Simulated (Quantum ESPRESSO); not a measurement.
## The (110) face of zinc-blende AlP (14-atom slab): surface electronic structure

Wanted: the bands by layer, the work function or ionisation potential, and valence spectra of the (110) face of zinc-blende AlP (14-atom slab).

Program: Quantum ESPRESSO 7.5. Level of theory: DFT, PBEsol, plane waves, ultrasoft GBRV pseudopotentials, scalar-relativistic. Results are calculated unless marked as measured.

### Step 1. Starting point

The cell holds 14 atoms: 7 P and 7 Al. Cell: a = 3.863 Å, b = 5.463 Å, c = 25.889 Å, α = 90.0°, β = 90.0°, γ = 90.0°. It derives from AlP. How the cell was made: stoichiometric; both faces alike; atomic planes: 7. Regions: L1, 2 atoms (1 Al and 1 P); L2, 2 atoms (1 P and 1 Al); L3, 2 atoms (1 P and 1 Al); mid, 2 atoms (1 Al and 1 P); rest, 6 atoms (3 Al and 3 P). Vacuum lies along c.

### Step 2. Relaxing the atoms

The cut or typed positions aren't at rest, and spectra shift with geometry, so the relaxation comes first. 6 atoms are held to stand for the bulk.

relax.in reads:

```
&control
  calculation = 'relax'
  prefix = 'pes'
  outdir = './tmp'
  pseudo_dir = './pp'
  tprnfor = .true.
  nstep = 45
  forc_conv_thr = 0.00117
/
&system
  ibrav = 0
  nat = 14
  ntyp = 2
  ecutwfc = 40.0
  ecutrho = 200.0
  occupations = 'smearing'
  nbnd = 40
  smearing = 'fd'
  degauss = 0.00147
/
&electrons
  conv_thr = 8.4e-08
  mixing_beta = 0.3
  electron_maxstep = 120
  mixing_mode = 'local-TF'
/
&ions
/
ATOMIC_SPECIES
P 30.9738 p_pbesol_v1.5.uspp.F.UPF
Al 26.9815 al_pbesol_v1.uspp.F.UPF
CELL_PARAMETERS angstrom
 3.862924346 0.000000000 0.000000000
 0.000000000 5.463000000 0.000000000
 0.000000000 0.000000000 25.888773037
ATOMIC_POSITIONS crystal
P 0.500000000 0.250000000 0.729612524
Al 0.000000000 0.000000000 0.714161811
Al 0.500000000 0.500000000 0.649212338
P 1.000000000 0.750000000 0.649212338
Al 0.000000000 0.000000000 0.574606169 0 0 0
P 0.500000000 0.250000000 0.574606169 0 0 0
Al 0.500000000 0.500000000 0.500000000 0 0 0
P 1.000000000 0.750000000 0.500000000 0 0 0
Al 0.000000000 0.000000000 0.425393831 0 0 0
P 0.500000000 0.250000000 0.425393831 0 0 0
Al 0.500000000 0.500000000 0.350787662
P 1.000000000 0.750000000 0.350787662
Al 0.000000000 0.000000000 0.285838189
P 0.500000000 0.250000000 0.270387476
K_POINTS automatic
6 4 1 0 0 0
```

Run with:

```console
$ OMP_NUM_THREADS=1 mpirun -n 4 pw.x -nk 2 -in relax.in > relax.out
```

The log of the run:

```text
Program PWSCF v.7.5 starts

     This program is part of the open-source Quantum ESPRESSO suite
     for quantum simulation of materials; please cite
         "P. Giannozzi et al., J. Phys.:Condens. Matter 21 395502 (2009);
         "P. Giannozzi et al., J. Phys.:Condens. Matter 29 465901 (2017);
         "P. Giannozzi et al., J. Chem. Phys. 152 154105 (2020);
          URL
     in publications or presentations arising from this work. More details at

     Parallel version (MPI & OpenMP), running on       4 processor cores
     Number of MPI processes:                 4
     Threads/MPI process:                     1

     MPI processes distributed on     1 nodes
     5629 MiB available memory on the printing compute node when the environment starts

     Current dimensions of program PWSCF are:
     Max number of different atomic species (ntypx) = 10
     Max number of k-points (npk) =  40000
     Max angular momentum in pseudopotentials (lmaxx) =  4
     Message from routine setup:
     using ibrav=0 with symmetry is DISCOURAGED, use correct ibrav instead

     K-points division:     npool     =       2
     R & G space division:  proc/nbgrp/npool/nimage =       2
     Subspace diagonalization in iterative solution of the eigenvalue problem:
     a serial algorithm will be used

     Parallelization info
     --------------------
     sticks:   dense  smooth     PW     G-vecs:    dense   smooth      PW
     Min         605     476    138                88155    62998    9992
     Max         606     477    139                88156    63011   10011
     Sum        1211     953    277               176311   126009   20003

     Using Slab Decomposition

     bravais-lattice index     =            0
     lattice parameter (alat)  =       7.2999  a.u.
     unit-cell volume          =    3686.8500 (a.u.)^3
     number of atoms/cell      =           14
     number of atomic types    =            2
     number of electrons       =        56.00
     number of Kohn-Sham states=           40
     kinetic-energy cutoff     =      40.0000  Ry
     charge density cutoff     =     200.0000  Ry
     scf convergence threshold =      8.4E-08
     mixing beta               =       0.3000
     number of iterations used =            8  local-TF  mixing
     energy convergence thresh.=      1.0E-04
     force convergence thresh. =      1.2E-03
     Exchange-correlation= SLA  PW   PSX  PSC
                           (   1   4  10   8   0   0   0)
     nstep                     =           45

     celldm(1)=   7.299869  celldm(2)=   0.000000  celldm(3)=   0.000000
     celldm(4)=   0.000000  celldm(5)=   0.000000  celldm(6)=   0.000000

     crystal axes: (cart. coord. in units of alat)
               a(1) = (   1.000000   0.000000   0.000000 )
               a(2) = (   0.000000   1.414214   0.000000 )
               a(3) = (   0.000000   0.000000   6.701859 )

     reciprocal axes: (cart. coord. in units 2 pi/alat)
               b(1) = (  1.000000  0.000000  0.000000 )
               b(2) = (  0.000000  0.707107  0.000000 )
               b(3) = (  0.000000  0.000000  0.149212 )

     PseudoPot. # 1 for P  read from file:
     ./pp/p_pbesol_v1.5.uspp.F.UPF
     Pseudo is Ultrasoft + core correction, Zval =  5.0
     Generated by new atomic code, or converted to UPF format
     Using radial grid of  903 points,  6 beta functions with:
                l(1) =   0
                l(2) =   0
                l(3) =   1
                l(4) =   1
                l(5) =   2
                l(6) =   2
     Q(r) pseudized with  8 coefficients,  rinner =    1.300   1.300   1.300
                                                       1.300   1.300

     PseudoPot. # 2 for Al read from file:
     ./pp/al_pbesol_v1.uspp.F.UPF
     Pseudo is Ultrasoft + core correction, Zval =  3.0
     Generated by new atomic code, or converted to UPF format
     Using radial grid of  893 points,  3 beta functions with:
                l(1) =   0
                l(2) =   1
                l(3) =   2
     Q(r) pseudized with  8 coefficients,  rinner =    0.900   0.900   0.900
                                                       0.900   0.900

     atomic species   valence    mass     pseudopotential
     P                 5.00    30.97380     P ( 1.00)
     Al                3.00    26.98150     Al( 1.00)

      4 Sym. Ops. (no inversion) found

   Cartesian axes

     site n.     atom                  positions (alat units)
         1        P      tau(   1) = (   0.5000000   0.3535534   4.8897600  )
         2        Al     tau(   2) = (   0.0000000   0.0000000   4.7862115  )
         3        Al     tau(   3) = (   0.5000000   0.7071068   4.3509293  )
         4        P      tau(   4) = (   1.0000000   1.0606602   4.3509293  )
         5        Al     tau(   5) = (   0.0000000   0.0000000   3.8509293  )
         6        P      tau(   6) = (   0.5000000   0.3535534   3.8509293  )
         7        Al     tau(   7) = (   0.5000000   0.7071068   3.3509293  )
         8        P      tau(   8) = (   1.0000000   1.0606602   3.3509293  )
         9        Al     tau(   9) = (   0.0000000   0.0000000   2.8509293  )
        10        P      tau(  10) = (   0.5000000   0.3535534   2.8509293  )
        11        Al     tau(  11) = (   0.5000000   0.7071068   2.3509293  )
        12        P      tau(  12) = (   1.0000000   1.0606602   2.3509293  )
        13        Al     tau(  13) = (   0.0000000   0.0000000   1.9156471  )
        14        P      tau(  14) = (   0.5000000   0.3535534   1.8120987  )

     number of k points=    12  Fermi-Dirac smearing, width (Ry)=  0.0015
                       cart. coord. in units 2pi/alat
        k(    1) = (   0.0000000   0.0000000   0.0000000), wk =   0.0833333
        k(    2) = (   0.0000000   0.1767767   0.0000000), wk =   0.1666667
        k(    3) = (   0.0000000  -0.3535534   0.0000000), wk =   0.0833333
        k(    4) = (   0.1666667   0.0000000   0.0000000), wk =   0.1666667
        k(    5) = (   0.1666667   0.1767767   0.0000000), wk =   0.3333333
        k(    6) = (   0.1666667  -0.3535534   0.0000000), wk =   0.1666667
        k(    7) = (   0.3333333   0.0000000   0.0000000), wk =   0.1666667
        k(    8) = (   0.3333333   0.1767767   0.0000000), wk =   0.3333333
        k(    9) = (   0.3333333  -0.3535534   0.0000000), wk =   0.1666667
        k(   10) = (  -0.5000000   0.0000000   0.0000000), wk =   0.0833333
        k(   11) = (  -0.5000000   0.1767767   0.0000000), wk =   0.1666667
        k(   12) = (  -0.5000000  -0.3535534   0.0000000), wk =   0.0833333

[...]
k = 0.3333 0.1768 0.0000 ( 15721 PWs)   bands (ev):

[...]
k = 0.3333-0.3536 0.0000 ( 15700 PWs)   bands (ev):

[...]
k =-0.5000 0.0000 0.0000 ( 15750 PWs)   bands (ev):

[...]
k =-0.5000 0.1768 0.0000 ( 15722 PWs)   bands (ev):

[...]
k =-0.5000-0.3536 0.0000 ( 15724 PWs)   bands (ev):

[...]
the Fermi energy is     0.3366 ev

!    total energy              =    -155.39707863 Ry
     estimated scf accuracy    <          5.0E-10 Ry
     smearing contrib. (-TS)   =      -0.00000000 Ry
     internal energy E=F+TS    =    -155.39707863 Ry

     The total energy is F=E-TS. E is the sum of the following terms:
     one-electron contribution =    -966.82806108 Ry
     hartree contribution      =     498.21962348 Ry
     xc contribution           =     -70.72103452 Ry
     ewald contribution        =     383.93239349 Ry

     convergence has been achieved in   9 iterations

[...]
Forces acting on atoms (cartesian axes, Ry/au):

[...]
atom    7 type  2   force =     0.00000000    0.00030132    0.00000000
     atom    8 type  1   force =     0.00000000   -0.00051595    0.00000000
     atom    9 type  2   force =     0.00000000   -0.00428804    0.00598368
     atom   10 type  1   force =     0.00000000    0.00245415   -0.00489811
     atom   11 type  2   force =     0.00000000    0.00041448   -0.00076600
     atom   12 type  1   force =     0.00000000   -0.00071306    0.00033793
     atom   13 type  2   force =     0.00000000    0.00122365   -0.00165914
     atom   14 type  1   force =     0.00000000    0.00101612   -0.00102902

     Total force =     0.003930     Total SCF correction =     0.000027
     Energy error            =      5.4E-05 Ry
     Gradient error          =      1.7E-03 Ry/Bohr

     number of scf cycles    =  18
     number of bfgs steps    =  17

     energy             old  =    -155.3970246376 Ry
     energy             new  =    -155.3970786313 Ry

     CASE: energy            _new < energy            _old

     new trust radius        =       0.0042462316 bohr
     new conv_thr            =       0.0000000008 Ry

ATOMIC_POSITIONS (crystal)
P                0.5000000000        0.2703000808        0.7303352702
Al               0.0000000000        0.0674819395        0.7056151163
Al               0.5000000000        0.4900674011        0.6518082865
P                1.0000000000        0.7402244665        0.6483726844
Al               0.0000000000        0.0000000000        0.5746061690    0   0   0
P                0.5000000000        0.2500000000        0.5746061690    0   0   0
Al               0.5000000000        0.5000000000        0.5000000000    0   0   0
P                1.0000000000        0.7500000000        0.5000000000    0   0   0
Al               0.0000000000        0.0000000000        0.4253938310    0   0   0
P                0.5000000000        0.2500000000        0.4253938310    0   0   0
Al               0.5000000000        0.4900674011        0.3481917135
P                1.0000000000        0.7402244665        0.3516273156
Al              -0.0000000000        0.0674819395        0.2943848837
P                0.5000000000        0.2703000808        0.2696647298

     XML data file
     NEW-OLD atomic charge density approx. for the potential

[...]
per-process dynamical memory:   155.8 Mb

     Self-consistent Calculation

     iteration #  1     ecut=    40.00 Ry     beta= 0.30
[...]
Threshold (ethr) on eigenvalues was too large:
     Diagonalizing with lowered threshold

     Davidson diagonalization with overlap
     ethr =  3.17E-09,  avg # of iterations =  8.5

     negative rho (up, down):  4.261E-04 0.000E+00

     total cpu time spent up to now is     1084.5 secs

     total energy              =    -155.39710061 Ry
     estimated scf accuracy    <       0.00000462 Ry

     iteration #  2     ecut=    40.00 Ry     beta= 0.30
     Davidson diagonalization with overlap
     ethr =  8.25E-09,  avg # of iterations =  1.0

     negative rho (up, down):  4.281E-04 0.000E+00

     total cpu time spent up to now is     1088.6 secs

     total energy              =    -155.39709945 Ry
     estimated scf accuracy    <       0.00000271 Ry

     iteration #  3     ecut=    40.00 Ry     beta= 0.30
     Davidson diagonalization with overlap
     ethr =  4.85E-09,  avg # of iterations =  2.0

     negative rho (up, down):  4.285E-04 0.000E+00

     total cpu time spent up to now is     1093.5 secs

     total energy              =    -155.39709999 Ry
     estimated scf accuracy    <       0.00000005 Ry

     iteration #  4     ecut=    40.00 Ry     beta= 0.30
     Davidson diagonalization with overlap
     ethr =  9.66E-11,  avg # of iterations =  5.2

     negative rho (up, down):  4.296E-04 0.000E+00

     total cpu time spent up to now is     1099.3 secs

     total energy              =    -155.39710001 Ry
     estimated scf accuracy    <       0.00000003 Ry

     iteration #  5     ecut=    40.00 Ry     beta= 0.30
     Davidson diagonalization with overlap
     ethr =  4.84E-11,  avg # of iterations =  2.0

     negative rho (up, down):  4.295E-04 0.000E+00

     total cpu time spent up to now is     1104.1 secs

     total energy              =    -155.39710001 Ry
     estimated scf accuracy    <       0.00000001 Ry

     iteration #  6     ecut=    40.00 Ry     beta= 0.30
     Davidson diagonalization with overlap
     ethr =  1.85E-11,  avg # of iterations =  1.1

     negative rho (up, down):  4.278E-04 0.000E+00

     total cpu time spent up to now is     1108.3 secs

     total energy              =    -155.39710002 Ry
     estimated scf accuracy    <          5.9E-09 Ry

     iteration #  7     ecut=    40.00 Ry     beta= 0.30
     Davidson diagonalization with overlap
     ethr =  1.06E-11,  avg # of iterations =  2.7

     negative rho (up, down):  4.270E-04 0.000E+00

     total cpu time spent up to now is     1113.5 secs

     total energy              =    -155.39710002 Ry
     estimated scf accuracy    <          1.3E-09 Ry

     iteration #  8     ecut=    40.00 Ry     beta= 0.30
     Davidson diagonalization with overlap
     ethr =  2.31E-12,  avg # of iterations =  2.4

     negative rho (up, down):  4.242E-04 0.000E+00

     total cpu time spent up to now is     1117.7 secs

     End of self-consistent calculation

          k = 0.0000 0.0000 0.0000 ( 15745 PWs)   bands (ev):

[...]
k = 0.0000 0.1768 0.0000 ( 15767 PWs)   bands (ev):

[...]
k = 0.0000-0.3536 0.0000 ( 15760 PWs)   bands (ev):

[...]
k = 0.1667 0.0000 0.0000 ( 15783 PWs)   bands (ev):

[...]
k = 0.1667 0.1768 0.0000 ( 15786 PWs)   bands (ev):

[...]
k = 0.1667-0.3536 0.0000 ( 15752 PWs)   bands (ev):

[...]
k = 0.3333 0.0000 0.0000 ( 15753 PWs)   bands (ev):

[...]
k = 0.3333 0.1768 0.0000 ( 15721 PWs)   bands (ev):

[...]
k = 0.3333-0.3536 0.0000 ( 15700 PWs)   bands (ev):

[...]
-1.0919  -0.9354  -0.5852  -0.4046   2.3400   2.4567   3.3394   3.4058
     3.4482   3.6652   3.7386   4.1753   4.3813   4.5784   4.8795   5.0598

          k =-0.5000 0.0000 0.0000 ( 15750 PWs)   bands (ev):

   -10.0790  -9.9498  -9.8830  -9.6156  -9.5012  -9.0563  -8.9884  -5.2543
    -5.1964  -4.8396  -4.6995  -4.6958  -4.6380  -4.5006  -3.2294  -3.1528
    -2.8258  -2.5771  -2.4526  -2.2884  -2.2191  -1.9776  -1.8810  -1.5627
    -1.4181  -1.2684  -0.7733  -0.5288   0.7740   1.2512   1.8898   2.3342
     2.5609   2.6484   3.1185   3.1350   3.5125   3.8065   4.1425   4.6346

          k =-0.5000 0.1768 0.0000 ( 15722 PWs)   bands (ev):

   -10.0137  -9.8935  -9.8210  -9.5708  -9.4609  -9.0282  -8.9671  -5.3930
```

Run time: 24 min. Hardware: 4 MPI ranks of Arm Neoverse V1, shared host; 1.6 h of CPU time.

Relaxation path (22 of 25):

| step | energy less that of the first step (eV) | largest force (eV/Å) |
| --- | --- | --- |
| 1 | 0.0000 | 3.0467 |
| 2 | -0.4569 | 1.6167 |
| 3 | -0.7054 | 0.8887 |
| 4 | -0.7973 | 0.8864 |
| 6 | -0.9665 | 0.6048 |
| 7 | -1.0019 | 0.3650 |
| 8 | -1.0113 | 0.3344 |
| 9 | -1.0195 | 0.2845 |
| 10 | -1.0282 | 0.2408 |
| 11 | -1.0333 | 0.2782 |
| 12 | -1.0366 | 0.2920 |
| 14 | -1.0438 | 0.2637 |
| 15 | -1.0491 | 0.2161 |
| 16 | -1.0529 | 0.2073 |
| 17 | -1.0550 | 0.1955 |
| 18 | -1.0557 | 0.1893 |
| 19 | -1.0560 | 0.1875 |
| 20 | -1.0563 | 0.1868 |
| 22 | -1.0569 | 0.1838 |
| 23 | -1.0573 | 0.1799 |
| 24 | -1.0577 | 0.1880 |
| 25 | -1.0578 | 0.1917 |

The atoms that moved most (Å):

| atom | dx | dy | dz | length |
| --- | --- | --- | --- | --- |
| Al2 | 0.000 | 0.385 | -0.204 | 0.436 |
| Al13 | 0.000 | 0.385 | 0.204 | 0.436 |
| P14 | 0.000 | 0.134 | -0.032 | 0.138 |
| P1 | 0.000 | 0.134 | 0.032 | 0.138 |
| Al11 | 0.000 | -0.047 | -0.070 | 0.085 |
| Al3 | 0.000 | -0.047 | 0.070 | 0.085 |
| P4 | 0.000 | -0.040 | -0.014 | 0.042 |
| P12 | 0.000 | -0.040 | 0.014 | 0.042 |

Final coordinates:

```cif
data_structure
_symmetry_space_group_name_H-M 'P 1'
_symmetry_Int_Tables_number 1
_cell_length_a 3.8629
_cell_length_b 5.4630
_cell_length_c 25.8888
_cell_angle_alpha 90.000
_cell_angle_beta 90.000
_cell_angle_gamma 90.000
_cell_volume 546.33
loop_
_atom_site_label
_atom_site_type_symbol
_atom_site_fract_x
_atom_site_fract_y
_atom_site_fract_z
_atom_site_occupancy
P1 P 0.50000 0.27456 0.73084 1
Al2 Al 0.00000 0.07044 0.70627 1
Al3 Al 0.50000 0.49138 0.65193 1
P4 P 0.00000 0.74272 0.64866 1
Al5 Al 0.00000 0.00000 0.57461 1
P6 P 0.50000 0.25000 0.57461 1
Al7 Al 0.50000 0.50000 0.50000 1
P8 P 0.00000 0.75000 0.50000 1
Al9 Al 0.00000 0.00000 0.42539 1
P10 P 0.50000 0.25000 0.42539 1
Al11 Al 0.50000 0.49138 0.34807 1
P12 P 0.00000 0.74272 0.35134 1
Al13 Al 0.00000 0.07044 0.29373 1
P14 P 0.50000 0.27456 0.26916 1
```

A gap read on the k-mesh alone can miss the band edges.

Numbers from this step:

```yaml
free_energy: -2114.2870 eV
fermi_energy: 0.3421 eV
gap_on_the_k_mesh: 0.9352 eV
```

The relaxation ends 76 meV an atom lower, with a reported largest force of 0.19 eV/Å.

[end of part 1 of 5]

[Logs are printed without paths, hosts, clocks, repeated set-up lines and the standing remarks that a program may print on its own settings, such as how far it seeks lower states.]

[Hosts, paths, dates, database ids (printed as entryN), source tags and the programs' standing remarks are cut or masked in the printed files.]

[Maps of the electrostatic potential energy from the unnamed code leave out the sawtooth potential of an applied field or a dipole correction, so their vacuum need not be flat; work functions include it.]
